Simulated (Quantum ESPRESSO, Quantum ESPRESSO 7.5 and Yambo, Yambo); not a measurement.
# Converging GW for HfS2 (1T monolayer) in Yambo

Wanted: a converged G0W0 gap of HfS2 (1T monolayer), or an estimate of the limit.

Main program and level: Quantum ESPRESSO 7.5 and Yambo 5.3.0; PBE and many-body steps on it, plane waves.

Report form: the programs' logs are mostly left out.

### 1. Set-up

The cell holds 3 atoms: 1 Hf and 2 S. Cell: a = 3.650 Å, b = 3.650 Å, c = 16.000 Å, α = 90.0°, β = 90.0°, γ = 120.0°. Vacuum lies along c.

Coordinates:

```cif
data_structure
_symmetry_space_group_name_H-M 'P 1'
_symmetry_Int_Tables_number 1
_cell_length_a 3.6503
_cell_length_b 3.6503
_cell_length_c 16.0000
_cell_angle_alpha 90.000
_cell_angle_beta 90.000
_cell_angle_gamma 120.000
_cell_volume 184.64
loop_
_atom_site_label
_atom_site_type_symbol
_atom_site_fract_x
_atom_site_fract_y
_atom_site_fract_z
_atom_site_occupancy
Hf1 Hf 0.00000 0.00000 0.50000 1
S2 S 0.33333 0.66667 0.59032 1
S3 S 0.66667 0.33333 0.40968 1
```

The structure was relaxed with PBE. The runs that relaxed it are not among those shown. Spin-orbit coupling is left out unless a step names it.

### 2. Empty states on the mesh, 6×6×1 mesh, 369 bands

This step: Quantum ESPRESSO 7.5; DFT, PBE, plane waves, norm-conserving pseudopotentials.

The sums over transitions need many empty states on a uniform mesh; this step solves for them.

File pw.in:

```
&control
  calculation = 'nscf'
  prefix = 'x'
  outdir = 'o'
  pseudo_dir = 'pseudo'
/
&system
  ibrav = 0
  nat = 3
  ntyp = 2
  ecutwfc = 50.0
  nbnd = 369
  force_symmorphic = .true.
/
&electrons
  conv_thr = 1e-9
  electron_maxstep = 80
  diago_full_acc = .true.
  diago_thr_init = 5e-6
/
ATOMIC_SPECIES
  Hf 178.49 Hf.upf
  S 32.06 S.upf
CELL_PARAMETERS angstrom
  3.6503445249 -0.0000000002 0.0000000000
  -1.8251722622 3.1612910912 0.0000000000
  0.0000000000 0.0000000000 16.0000000000
ATOMIC_POSITIONS crystal
  Hf 0.0000000000 0.0000000000 0.5000000000
  S 0.3333333333 0.6666666667 0.5903232012
  S 0.6666666667 0.3333333333 0.4096767988
K_POINTS automatic
  6 6 1 0 0 0
```

On the command line:

```
OMP_NUM_THREADS=1 mpirun -n 8 pw.x -nk 4 -in pw.in > pw.out
```

It took 49 s on 8 MPI ranks of Arm Neoverse V1, shared host; peak memory 1.5 GiB; 6.5 min of CPU time.

This step gave:

```yaml
gap: 1.333 eV
k_of_the_valence_top: 0, 0, 0
k_of_the_conduction_bottom: 0, -0.5, 0
least_direct_gap: 2.101 eV
k_points_computed: 7
lowest_point_of_the_top_converged_band_above_the_valence_top: 88.6349 eV
```

On this mesh the gap is 1.333 eV.

The density comes from a self-consistent run that is not shown.

### 3. Conversion and set-up

This step: Yambo 5.3.0; conversion and set-up on PBE, plane waves, norm-conserving pseudopotentials.

The states are converted to the many-body program's format and the q mesh is built.

On the command line:

```
(cd o/x.save; p2y > p2y.log; mv SAVE ../..); yambo > setup.log
```

### 4. 86 bands, 108.8 eV

G0W0 replaces the xc potential by the self-energy, built once from these orbitals. Only a window of levels is corrected, while the sums run over the empty bands that the input names.

This step: G0W0 on PBE, plane waves, norm-conserving pseudopotentials.

File gw1.in:

```
HF_and_locXC
gw0
dyson
ppa
em1d
rim_cut
rim_w
RandQpts= 3000000
RandGvec= 100 RL
CUTGeo= "slab z"
RandGvecW= 9 RL
EXXRLvcs= 50 Ry
VXCRLvcs= 200 Ry
Chimod= "HARTREE"
% BndsRnXp
 1 | 86 |
%
NGsBlkXp= 8 Ry
% LongDrXp
 1 | 1 | 0 |
%
% GbndRnge
 1 | 86 |
%
DysSolver= "n"
ExtendOut
PPAPntXp= 27.21138 eV
% QPkrange
 1 | 1 | 11 | 14 |
 4 | 4 | 11 | 14 |
%
```

On the command line:

```
OMP_NUM_THREADS=1 mpirun -n 8 yambo -F gw1.in -J gw1 -C gw1 > gw1.log
```

Numbers from this step:

* G0W0 gap on the points computed: 2.987 eV
* starting gap on the mesh: 1.333 eV
* k of the valence top: 0, 0, 0
* k of the conduction bottom: 0, -0.5, 0
* least direct G0W0 gap on the computed points: 4.024 eV
* Z at the valence top: 0.7598
* Z at the conduction bottom: 0.7750

The gap on the mesh goes from 1.33 eV to 2.99 eV, a correction of +1.65 eV.

### 5. 178 bands, 142.9 eV

gw2.in, as its differences from gw1.in of step 4:

```diff
@@ -15,5 +15,5 @@
 % BndsRnXp
- 1 | 86 |
+ 1 | 178 |
 %
-NGsBlkXp= 8 Ry
+NGsBlkXp= 10.5 Ry
 % LongDrXp
@@ -22,3 +22,3 @@
 % GbndRnge
- 1 | 86 |
+ 1 | 178 |
 %
```

On the command line:

```
OMP_NUM_THREADS=1 mpirun -n 8 yambo -F gw2.in -J gw2 -C gw2 > gw2.log
```

Numbers from this step:

```
G0W0 gap on the points computed              : 2.970 eV
starting gap on the mesh                     : 1.333 eV
k of the valence top                         : 0, 0, 0
k of the conduction bottom                   : 0, -0.5, 0
least direct G0W0 gap on the computed points : 3.969 eV
Z at the valence top                         : 0.7562
Z at the conduction bottom                   : 0.7718
```

Against G0W0 in Yambo (6×6×1 mesh, 86 bands, screening to 108.8 eV, Godby-Needs plasmon pole), the gap moves by −0.018 eV.

### 6. 369 bands, 176.9 eV

gw3.in, as its differences from gw2.in of step 5:

```diff
@@ -15,5 +15,5 @@
 % BndsRnXp
- 1 | 178 |
+ 1 | 369 |
 %
-NGsBlkXp= 10.5 Ry
+NGsBlkXp= 13 Ry
 % LongDrXp
@@ -22,3 +22,3 @@
 % GbndRnge
- 1 | 178 |
+ 1 | 369 |
 %
```

On the command line:

```
OMP_NUM_THREADS=1 mpirun -n 8 yambo -F gw3.in -J gw3 -C gw3 > gw3.log
```

This step gave:

* G0W0 gap on the points computed: 2.976 eV
* starting gap on the mesh: 1.333 eV
* k of the valence top: 0, 0, 0
* k of the conduction bottom: 0, -0.5, 0
* least direct G0W0 gap on the computed points: 3.943 eV

Against G0W0 in Yambo (6×6×1 mesh, 178 bands, screening to 142.9 eV, Godby-Needs plasmon pole), the gap moves by +0.006 eV.

### 7. The runs together

```tsv
run	mesh	bands	screening cutoff (eV)	DFT gap (eV)	gap on the mesh (eV)	direct (eV)
86 bands, 108.8 eV	6×6×1	86	108.8	1.333	2.987	4.024
178 bands, 142.9 eV	6×6×1	178	142.9	1.333	2.970	3.969
369 bands, 176.9 eV	6×6×1	369	176.9	1.333	2.976	3.943
```

### 8. What came out

```
86 bands, 108.8 eV  : 2.987 eV
178 bands, 142.9 eV : 2.970 eV
369 bands, 176.9 eV : 2.976 eV
known limits        : not at the basis limit; no spin-orbit coupling
```

In words: From the first rung to the last the gap moves by −0.01 eV. The gap turns back along the series, so no limit is drawn from it. In the G0W0 runs levels were corrected at 2 k points alone, so a gap called «on the mesh» is the least over those, and an edge elsewhere would be missed. The many-body steps are scalar-relativistic: spin-orbit coupling is not in them.

[Paths, hosts, dates, memory and timing lines, banners, echoed tables and standing remarks are left out of the program output.]

[Logs are printed without paths, hosts, clocks, repeated set-up lines and the standing remarks that a program may print on its own settings, such as how far it seeks lower states.]

[Runs of the session that timed out or met a known fault of the program may be left out.]

[Hosts, paths, dates, database ids (printed as entryN), source tags and the programs' standing remarks are cut or masked in the printed files.]
